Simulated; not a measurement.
# Simulated STM of Ni(111)-c(4x2)-Se, fcc site, part 2 of 4

Wanted: filled- and empty-state images of Ni(111)-c(4x2)-Se, fcc site.

Plane-wave DFT, PBE-D3(BJ), built-in PAW (the session's first sound run).

So far, work function, upper face (eV): step 2 (relaxation) 4.93.

## 3. Band densities for the images

This step: plane-wave DFT, PBE-D3(BJ), built-in PAW; Tersoff-Hamann images.

In the Tersoff-Hamann model the current follows the density of the states between the Fermi level and the bias, at the tip's place. That density is a faint tail, so the mesh is dense, empty bands are added and converged tightly, and narrow windows give the spectrum.

input.yaml reads:

```yaml
crystal:
  lattice:
    - [4.9780317396, 0.0, 0.0]
    - [0.0, 4.3111019473, 0.0]
    - [0.0, 0.0, 25.1282413328]
  atoms:
    - { symbol: Ni, position: [0.0, 0.0, 0.3382648188], spin: 0.7 }
    - { symbol: Ni, position: [0.25, 0.5, 0.3382648188], spin: 0.7 }
    - { symbol: Ni, position: [0.5, 0.0, 0.3382648188], spin: 0.7 }
    - { symbol: Ni, position: [0.75, 0.5, 0.3382648188], spin: 0.7 }
    - { symbol: Ni, position: [0.0, 0.66666667, 0.4191408705], spin: 0.7 }
    - { symbol: Ni, position: [0.25, 0.16666667, 0.4191408705], spin: 0.7 }
    - { symbol: Ni, position: [0.5, 0.66666667, 0.4191408705], spin: 0.7 }
    - { symbol: Ni, position: [0.75, 0.16666667, 0.4191408705], spin: 0.7 }
    - { symbol: Ni, position: [0.0001899149, 0.334112889, 0.4986293681], spin: 0.7 }
    - { symbol: Ni, position: [0.25, 0.833381947, 0.4985734178], spin: 0.7 }
    - { symbol: Ni, position: [0.4998100851, 0.334112889, 0.4986293681], spin: 0.7 }
    - { symbol: Ni, position: [0.75, 0.8333487658, 0.4983323883], spin: 0.7 }
    - { symbol: Ni, position: [-0.0075277121, -0.0037448677, 0.5782638357], spin: 0.7 }
    - { symbol: Ni, position: [0.25, 0.5077100308, 0.5796499178], spin: 0.7 }
    - { symbol: Ni, position: [0.5075277121, -0.0037448677, 0.5782638357], spin: 0.7 }
    - { symbol: Ni, position: [0.75, 0.502946515, 0.5777666132], spin: 0.7 }
    - { symbol: Se, position: [0.25, 0.1565701064, 0.6475108985] }
magnetization:
  spin_polarized: true
kpoints:
  mp_grid: { grid: [12, 14, 1] }
hamiltonian:
  xc: pbe
  dispersion: d3bj
scf:
  occupations: { method: fermi_dirac, width: 0.05 }
  convergence: { dr2_threshold: 1.0e-09 }
  n_extra_bands: 33
efield:
  axis: 3
  dipole_correction: true
  ramp_position: 0.97
  ramp_width: 0.06
output:
  band_densities:
    - { e_range: [-0.2, 0] }
    - { e_range: [-0.7, 0] }
    - { e_range: [-1.5, 0] }
    - { e_range: [0, 0.2] }
    - { e_range: [0, 0.7] }
    - { e_range: [0, 1.5] }
    - { e_range: [-2.0, -1.8] }
    - { e_range: [-1.8, -1.6] }
    - { e_range: [-1.6, -1.4] }
    - { e_range: [-1.4, -1.2] }
    - { e_range: [-1.2, -1.0] }
    - { e_range: [-1.0, -0.8] }
    - { e_range: [-0.8, -0.6] }
    - { e_range: [-0.6, -0.4] }
    - { e_range: [-0.4, -0.2] }
    - { e_range: [0.2, 0.4] }
    - { e_range: [0.4, 0.6] }
    - { e_range: [0.6, 0.8] }
    - { e_range: [0.8, 1.0] }
    - { e_range: [1.0, 1.2] }
    - { e_range: [1.2, 1.4] }
    - { e_range: [1.4, 1.6] }
    - { e_range: [1.6, 1.8] }
    - { e_range: [1.8, 2.0] }
  band_residual_tolerance: 0.0001
  dos: { projected: true, e_range: [-5, 4] }
  write_potential: true
  write_density: true
  volumetric_format: npy
```

Launch:

```
> dft run input.yaml --threads 8 --pin off --max-ram 12288MiB --backend cpu --events-out ev --progress --plain --runs-dir out
```

Numbers of over 12 decimals in the logs are rounded to 6 here.

The log of the run:

```text
Warning: the band count 185 (scf.n_extra_bands) hosts the net moment |M| = 11.2000 μB (N_el = 304) but caps the reachable moment at 2·n_bands − N_el = 66.0000 μB, below the 190 bands that the automatic rule leaves for it — a moment growing past the seed, or the majority channel's smearing tail, pins there with fewer empty majority states than that count leaves; raise or omit scf.n_extra_bands unless the cap is intended
[...]
Crystal: 17 atoms, lattice volume = 539.272 Å³
Basis set: ecut = 420 eV, 10473 PW (Γ)
Bands: 185, of which v1, the nominal top of the filled ones, is band 152 counted from 1 (151 counted from 0)
Symmetry: 2 space group operations
k-points: 56 of 168 (time reversal used)
[...]
Starting moments: Σ|m| = 11.2 μB on 16 of 17 sites
[...]
SCF iter   1: F=—  HF=-98891.814578 eV  |F-HF|=—  |Δ(HF+E_count)|=         —  Δρ=3.18e-2 (↑1.75e-2 ↓3.18e-2)  dr2=1.78e1  dr2_m=1.92e0  M=12.174 μB ∫|m|=12.886 μB  β_m=1.00  ethr=3.10e-3  p=-0.000 e·Å  D=-7.85e-7 V/Å  ΔV_dip=0.00 eV  dr2_dipole=1.25e0  V_vac-E_F(+/−)=7.08/7.08 eV  ⟨swp⟩=9.0  Hψ=99917  notcnv=0  defer=1270
[...]
SCF iter  20: F=-98907.439216 eV  HF=-98907.439216 eV  |F-HF|=1.89e-10  |Δ(HF+E_count)|=  3.78e-10  Δρ=1.56e-7 (↑7.42e-8 ↓1.56e-7)  dr2=1.87e-10  dr2_m=1.09e-11  M=10.443 μB ∫|m|=11.938 μB  ethr=1.00e-12  p=0.012 e·Å  D=3.94e-3 V/Å  ΔV_dip=-0.10 eV  dr2_dipole=2.05e-12  V_vac-E_F(+/−)=4.94/5.04 eV  ⟨swp⟩=16.6  Hψ=92610  notcnv=0
SCF 1 converged in 20 iterations: F = -98907.439216 eV  dr2 = 1.87e-10
[...]
WARN: The input density's exchange-correlation potential varies sharply where the density is thin. Do not read a vacuum level from v_tot or v_xc, or from such a field of the output density. On a cell that repeats whose density bears no net charge and no dipole along the vacuum's axis use v_es (v_loc + v_h of the components); under efield.dipole_correction with no amplitude use v_es + v_field, which holds any external [...]
SCF converged after 20 iterations
Magnetization: 10.4431 μB (157.2215 up, 146.7785 down)
Absolute magnetization: 11.9444 μB (∫|ρ↑−ρ↓|, with the PAW one-centre terms)
[...]
Per-site moments (μB) at R_I (Å): [(0.715765, 1.026719), (0.757472, 1.026719), (0.715765, 1.026719), (0.701436, 1.026719), (0.724643, 1.012521), (0.740205, 1.014488), (0.724643, 1.012521), (0.734887, 1.012496), (0.711318, 1.013389), (0.661711, 1.014488), (0.711318, 1.013389), (0.613358, 1.009099), (0.558303, 0.936015), (0.538225, 0.940590), (0.558303, 0.936015), (0.768270, 1.008726), (0.068946, 0.936015)]
Free energy (F): -98907.439216 eV
[...]
Internal energy: -98907.215405 eV  (E = F + TS)
E sigma→0 (E₀):  -98907.327311 eV
Entropy (-TS):   -0.223811 eV (-13.165 meV/atom)
Fermi energy:    3.112287 eV
Dipole field:    D = 0.003939 V/Å  (p = 0.011738 e·Å, saw-weighted, corrected)
Work function:   Φ+ = 4.9444 eV   Φ− = 5.0434 eV
[...]
--- Band table (eV; the first three rows and the last of 112) ---
  k-point 0 ↑: bands = [... 148 lower, 2.4686, 2.5204, 2.5284, 2.5474, 2.6401, 2.6770, 2.7714, 2.9737, ... 29 higher]
  k-point 1 ↑: bands = [... 148 lower, 2.4757, 2.5227, 2.5358, 2.5397, 2.6197, 2.6559, 2.7267, 2.9746, ... 29 higher]
  k-point 2 ↑: bands = [... 148 lower, 2.4840, 2.4842, 2.5270, 2.5625, 2.5817, 2.5996, 2.7123, 2.9754, ... 29 higher]
  k-point 55 ↓: bands = [... 148 lower, 3.1936, 3.2232, 3.2301, 3.2575, 3.2771, 3.3289, 3.3460, 3.3603, ... 29 higher]
--- Band densities, each state counted as filled ---
  window                                       electrons  max residual (eV)  cut levels
  e_range: [-0.2, 0]                 0.988095 + 4.142857             2.9e-6           0
  e_range: [-0.7, 0]                8.089286 + 14.851190             2.9e-6           0
  e_range: [-1.5, 0]               28.702381 + 31.184524             2.9e-6           0
  e_range: [0, 0.2]                  0.630952 + 5.797619             8.8e-6           0
  e_range: [0, 0.7]                 1.934524 + 11.202381             3.9e-5           0
  e_range: [0, 1.5]                 4.089286 + 13.755952             4.8e-5           0
  e_range: [-2, -1.8]                3.541667 + 3.726190             2.0e-6           0
  e_range: [-1.8, -1.6]              3.916667 + 5.297619             2.0e-6           0
  e_range: [-1.6, -1.4]              3.988095 + 5.553571             2.0e-6           0
  e_range: [-1.4, -1.2]              4.619048 + 4.047619             2.1e-6           0
  e_range: [-1.2, -1]                5.172619 + 3.416667             2.1e-6           0
  e_range: [-1, -0.8]                5.380952 + 4.035714             2.0e-6           0
  e_range: [-0.8, -0.6]              7.267857 + 4.196429             2.1e-6           0
  e_range: [-0.6, -0.4]              2.375000 + 4.666667             2.1e-6           0
  e_range: [-0.4, -0.2]              1.011905 + 3.910714             2.1e-6           0
  e_range: [0.2, 0.4]                0.630952 + 3.642857             1.1e-5           0
  e_range: [0.4, 0.6]                0.482143 + 1.392857             3.9e-5           0
  e_range: [0.6, 0.8]                0.500000 + 0.708333             4.5e-5           0
  e_range: [0.8, 1]                  0.565476 + 0.678571             4.8e-5           0
  e_range: [1, 1.2]                  0.511905 + 0.613095             4.2e-5           0
  e_range: [1.2, 1.4]                0.464286 + 0.595238             3.2e-5           0
  e_range: [1.4, 1.6]                0.505952 + 0.577381             1.0e-5           0
  e_range: [1.6, 1.8]                0.589286 + 0.553571             3.4e-5           0
  e_range: [1.8, 2]                  0.517857 + 0.625000             3.4e-5           0
```

It took 9.9 min on 8 threads of Arm Neoverse V1, shared host; peak memory 8.6 GiB; 76 min of CPU time.

This step gave:

```yaml
energy_at_zero_smearing: -98907.3273 eV
total_moment: 10.44 μB
work_function_upper_face: 4.944 eV
work_function_lower_face: 5.043 eV
dipole_along_the_normal: 0.01174 e·Å
decay_constant_at_minus_0p2_v: 1.279 Å⁻¹
decay_constant_at_minus_0p7_v: 1.292 Å⁻¹
decay_constant_at_minus_1p5_v: 1.321 Å⁻¹
decay_constant_at_plus_0p2_v: 1.223 Å⁻¹
decay_constant_at_plus_0p7_v: 1.203 Å⁻¹
decay_constant_at_plus_1p5_v: 1.147 Å⁻¹
step_between_the_vacuum_levels: -0.09898 eV
```

Tip height over the top atom over a1 and a2. Constant current at the density 3.661e-07 e/Å^3, sample bias +0.7 V, tip polarisation 0.4 along the up spin.

Ten even steps from '0' (4.73 Å) to '9' (5.19 Å), each cell a mean:
```
678899887654322345
677888877643222234
567788776543211234
566777766532111123
456677665432100123
456666665431000013
355666655321000012
345666654321000012
455666655421000012
456677665431000013
456777765432100123
567777776542111124
567888876543211234
677888877643222234
678899887654322345
678999987654333345
788999988764333346
789999998765433456
789999998765433456
789999998764333346
788999988754333345
678999987654322345
```
Columns: a1 from 0 to 0.944; rows upwards: a2 from 0 to 0.967.

Tip height over the top atom over a1 and a2. Constant current at the density 2.897e-05 e/Å^3, sample bias -0.7 V.

Ten even steps from '_' (2.27 Å) to '@' (3.32 Å), each cell a mean:
```
##%%%%@@@@@@@@%%%%##**++--::::--++**
**##%%%%@@@@%%%%##**++==--::::--==++
**####%%%%%%%%####**++==::....::==++
++**####%%%%####**++==--::....::--==
++****########****++==::..____..::==
==++****####****++==--::..____..::--
==++************++==--::________::--
==++++********++++==--..________..--
==++************++==--::..____..::--
==++****####****++==--::..____..::--
++****########****++==--::....::--==
****####%%%%####****++--::....::--++
**####%%%%%%%%####**++==--::::--==++
**##%%%%%%%%%%%%##**++==--::::--==++
##%%%%@@@@@@@@%%%%##**++==----==++**
##%%@@@@@@@@@@@@%%##**++==----==++**
##%%@@@@@@@@@@@@%%##**++==----==++**
%%%%@@@@@@@@@@@@%%%%##++==----==++##
%%%%@@@@@@@@@@@@%%%%##++==----==++##
%%%%@@@@@@@@@@@@%%%%##++==----==++##
##%%@@@@@@@@@@@@%%##**++==----==++**
##%%@@@@@@@@@@@@%%##**++==----==++**
```
Columns: a1 from 0 to 0.944; rows upwards: a2 from 0 to 0.967.

Tip height over the top atom over a1 and a2. Constant current at the density 5.482e-05 e/Å^3, sample bias -1.5 V, tip polarisation 0.4 along the up spin.

Values in Å, 12 rows by 16 columns, each cell a mean:
```
3.02 3.12 3.19 3.23 3.24 3.22 3.18 3.11 3.00 2.87 2.72 2.59 2.54 2.60 2.74 2.88
2.93 3.03 3.10 3.14 3.15 3.14 3.09 3.02 2.91 2.77 2.62 2.49 2.44 2.50 2.64 2.79
2.81 2.91 2.99 3.03 3.04 3.03 2.98 2.91 2.79 2.65 2.50 2.37 2.32 2.38 2.51 2.67
2.73 2.83 2.91 2.95 2.97 2.95 2.90 2.83 2.70 2.57 2.42 2.30 2.26 2.31 2.43 2.58
2.73 2.84 2.91 2.96 2.97 2.95 2.91 2.83 2.71 2.57 2.42 2.30 2.26 2.31 2.44 2.58
2.82 2.92 2.99 3.03 3.05 3.03 2.99 2.91 2.79 2.66 2.51 2.38 2.33 2.39 2.52 2.67
2.93 3.03 3.10 3.14 3.15 3.14 3.09 3.02 2.91 2.77 2.63 2.50 2.45 2.51 2.64 2.79
3.02 3.12 3.19 3.22 3.24 3.22 3.18 3.11 3.00 2.87 2.72 2.59 2.54 2.61 2.74 2.89
3.09 3.19 3.25 3.29 3.30 3.29 3.25 3.18 3.07 2.94 2.80 2.67 2.62 2.68 2.81 2.96
3.12 3.22 3.28 3.32 3.33 3.32 3.28 3.21 3.10 2.98 2.83 2.71 2.65 2.72 2.85 2.99
3.13 3.22 3.28 3.32 3.33 3.32 3.28 3.21 3.10 2.98 2.83 2.70 2.65 2.71 2.85 2.99
3.09 3.19 3.25 3.29 3.30 3.29 3.25 3.18 3.07 2.94 2.80 2.67 2.61 2.68 2.81 2.96
```
Columns: a1 from 0 to 0.944; rows upwards: a2 from 0 to 0.967.

Tip height over the top atom over a1 and a2. Constant current at the density 2.823e-07 e/Å^3, sample bias -1.5 V, tip polarisation 0.4 along the up spin.

Ten even steps from '_' (4.72 Å) to '@' (5.18 Å), each cell a mean:
```
**##%%%%@@@@%%%%##**++==::::::::==++
**####%%%%%%%%####**==--::....::--==
++**##%%%%%%%%##**++==--::....::--==
++**############**++--::..____..::--
==++**########**++==--::..____..::--
==++****####****++==--..________..--
==++************++==::..________..::
==++************++==::..________..::
==++****####****++==--..________..--
==++****####****++==--::..____..::--
==++**########**++==--::..____..::--
++**####%%%%####**++==::........::==
++**##%%%%%%%%##**++==--::....::--==
**##%%%%%%%%%%%%##**++--::::::::--++
**##%%%%@@@@%%%%##**++==--::::--==++
**##%%@@@@@@@@%%##**++==--::::--==++
##%%%%@@@@@@@@%%%%##++==--------==++
##%%@@@@@@@@@@@@%%##**==--------==**
##%%@@@@@@@@@@@@%%##**==--------==**
##%%@@@@@@@@@@@@%%##**==--------==**
##%%%%@@@@@@@@%%%%##++==--------==++
**##%%@@@@@@@@%%##**++==--::::--==++
```
Columns: a1 from 0 to 0.944; rows upwards: a2 from 0 to 0.967.

Density over a1 and a2. Constant height 5 Å over the top atom, sample bias -1.5 V.

Ten even steps from '0' (1.36 × 1e-7 e/Å³) to '9' (4.48 × 1e-7 e/Å³), each cell a mean:
```
457788775432111123
456777765432100123
345677654321100112
345566554321000012
234555543211000011
234455443210000001
234455443210000001
234444443210000001
234455443210000001
234555543211000011
234555543221000012
345666654321000012
345677654321100112
456777765432111123
467888876432111123
567899876532111123
568999986542211224
578999987543211234
578999987543211234
578999987543211234
568899886542211224
567899876532111123
```
Columns: a1 from 0 to 0.944; rows upwards: a2 from 0 to 0.967.

Local density of states 4 A over the top atom against energy, zero at the Fermi level; values in e/(Å³ eV):

```
energy (eV)  mean over the cell  over Se (atom 17)  over Ni (atom 13)
      -1.90              9.5e-7             2.3e-6             1.1e-6
      -1.70              9.9e-7             2.7e-6             1.2e-6
      -1.50              1.1e-6             2.6e-6             1.4e-6
      -1.30              1.9e-6             4.4e-6             2.2e-6
      -1.10              1.6e-6             4.3e-6             1.9e-6
      -0.90              2.4e-6             5.4e-6             2.7e-6
      -0.70              1.9e-6             4.2e-6             2.2e-6
      -0.50              2.2e-6             4.6e-6             2.6e-6
      -0.30              3.9e-6             7.6e-6             4.6e-6
      -0.10              3.7e-6             6.7e-6             4.1e-6
       0.10              5.0e-6             9.9e-6             5.4e-6
       0.30              5.8e-6             1.1e-5             6.7e-6
       0.50              7.1e-6             1.3e-5             8.0e-6
       0.70              6.5e-6             1.3e-5             7.3e-6
       0.90              7.1e-6             1.6e-5             8.4e-6
       1.10              6.8e-6             1.3e-5             7.9e-6
       1.30              8.1e-6             1.7e-5             9.1e-6
       1.50              1.1e-5             2.0e-5             1.3e-5
       1.70              1.1e-5             1.8e-5             1.2e-5
       1.90              1.4e-5             2.5e-5             1.6e-5
```

Spin polarisation of the vacuum states at 4 A against energy, zero at the Fermi level:

```
energy (eV)  mean over the cell  over Se (atom 17)  over Ni (atom 13)
      -1.90               0.327              0.355              0.378
      -1.70               0.115              0.165             0.0964
      -1.50               0.136              0.143             0.0686
      -1.30               0.101              0.112             0.0743
      -1.10              -0.150             -0.236             -0.174
      -0.90              -0.227             -0.244             -0.216
      -0.70              -0.129             -0.200             -0.158
      -0.50               0.195              0.105              0.200
      -0.30               0.372              0.247              0.375
      -0.10               0.482              0.476              0.493
       0.10               0.418              0.484              0.426
       0.30              -0.136            -0.0234             -0.142
       0.50              -0.274             -0.176             -0.213
       0.70              -0.488             -0.550             -0.461
       0.90               0.229              0.266              0.152
       1.10               0.118              0.176              0.153
       1.30              -0.221             -0.262             -0.199
       1.50               0.121             0.0990             0.0824
       1.70             -0.0931            -0.0932            -0.0625
       1.90              -0.104             -0.105             -0.130
```

States from 0 to 0.2 eV. The planar mean of the window's density by height over the top atom:

```
height over the top atom (Å)  planar mean of the window's density (e/Å³)
                        1.50                                      4.3e-4
                        1.75                                      2.4e-4
                        2.00                                      1.3e-4
                        2.25                                      7.2e-5
                        2.50                                      3.9e-5
                        2.75                                      2.1e-5
                        3.00                                      1.2e-5
                        3.25                                      6.2e-6
                        3.50                                      3.4e-6
                        3.75                                      1.8e-6
                        4.00                                      9.9e-7
                        4.25                                      5.4e-7
                        4.50                                      2.9e-7
                        4.75                                      1.6e-7
                        5.00                                      8.7e-8
                        5.25                                      4.7e-8
                        5.50                                      2.6e-8
                        5.75                                      1.4e-8
                        6.00                                      7.8e-9
                        6.25                                      4.3e-9
                        6.50                                      2.4e-9
                        6.75                                      1.3e-9
                        7.00                                     7.3e-10
```

Projected DOS per atom over height of the atomic layer and energy from the Fermi level. Layers: Ni4 Ni4 Ni4 Ni4 Se from below.

Ten even steps from '_' (0.10 states/eV) to '@' (3.56 states/eV), each cell a mean:
```
__________
__________
__________
__________
__________
__________
__________
__________
..........
++++==--..
++----++..
@@%%%%%%__
%%****##__
@@######__
%%++++##__
**##****..
======++::
--==++----
::====----
::==--::--
..::::::--
__......::
```
Columns: height of the atomic layer (Å) from 8.5 to 16.3 (not evenly spaced); rows upwards: energy from the Fermi level (eV) from -4.97 to 3.92.

Site moment by atom:

```
atom  site moment (μB)
 Ni1             0.716
 Ni2             0.757
 Ni3             0.716
 Ni4             0.701
 Ni5             0.725
 Ni6             0.740
 Ni7             0.725
 Ni8             0.735
 Ni9             0.711
Ni10             0.662
Ni11             0.711
Ni12             0.613
Ni13             0.558
Ni14             0.538
Ni15             0.558
Ni16             0.768
Se17             0.069
```

Spin density in the cb plane at fractional x = 0.250, with atoms of Ni and Se within 0.2 Å of it.

Values in units of 1e-1 e/Å³, 6 rows by 16 columns, each cell a mean:
```
-0.1 -0.1 -0.1 -0.1  1.3  7.5  0.0 -0.1  0.1  0.1  0.0  0.0  0.0  0.0  0.0  0.0
 0.0  0.1 -0.1 -0.1  0.7  4.0  0.0  0.2  0.0  0.0  0.0  0.0  0.0  0.0  0.0  0.0
 2.0  8.1 -0.1 -0.1 -0.1  0.0  0.9  6.6  0.0  0.0  0.0  0.0  0.0  0.0  0.0  0.0
 1.0  4.3  0.0  0.1 -0.1 -0.1  0.2  2.9  0.1  0.1  0.0  0.0  0.0  0.0  0.0  0.0
-0.1  0.0  1.4  8.2  0.0 -0.1 -0.1  0.0  0.0  0.0  0.0  0.0  0.0  0.0  0.0  0.0
-0.1 -0.1  0.7  4.7  0.0  0.1 -0.1  0.0  0.1  0.1  0.0  0.0  0.0  0.0  0.0  0.0
```
Columns run along c (16.0 Å, from fractional 0.30 to 0.93 of the cell), rows up along b (4.3 Å). Atoms in or near the plane, at fractional coordinates: Ni at (0.34, 0.50), Ni at (0.42, 0.17), Ni at (0.50, 0.83), Ni at (0.58, 0.51), Se at (0.65, 0.16).

Band density in the cb plane at fractional x = 0.250, with atoms of Ni and Se within 0.2 Å of it.

Ten steps, logarithmic in the rise over the least value, from '0' (-0.14 × 1e-1 Å⁻³) to '9' (7.69 × 1e-1 Å⁻³), each cell a mean:
```
22222222222235753222222333322222222222222222
22222222222247973222222222222222222222222222
22222222222236753222222222222222222222222222
23343222222223332234542222222222222222222222
34786322222222222358963222222222222222222222
35898422222222222369963222222222222222222222
24565322222222222246642333322222222222222222
22332224554222222223322344322222222222222222
22222236995222222222222301322222222222222222
22222225885222222222222201322222222222222222
22222223543222332222222344322222222222222222
```
Columns run along c (16.0 Å, from fractional 0.30 to 0.93 of the cell), rows up along b (4.3 Å). Atoms in or near the plane, at fractional coordinates: Ni at (0.34, 0.50), Ni at (0.42, 0.17), Ni at (0.50, 0.83), Ni at (0.58, 0.51), Se at (0.65, 0.16).

[end of part 2 of 4]

[Logs are printed without paths, hosts, clocks, repeated set-up lines and the standing remarks that a program may print on its own settings, such as how far it seeks lower states.]

[Hosts, paths, dates, database ids (printed as entryN), source tags and the programs' standing remarks are cut or masked in the printed files.]
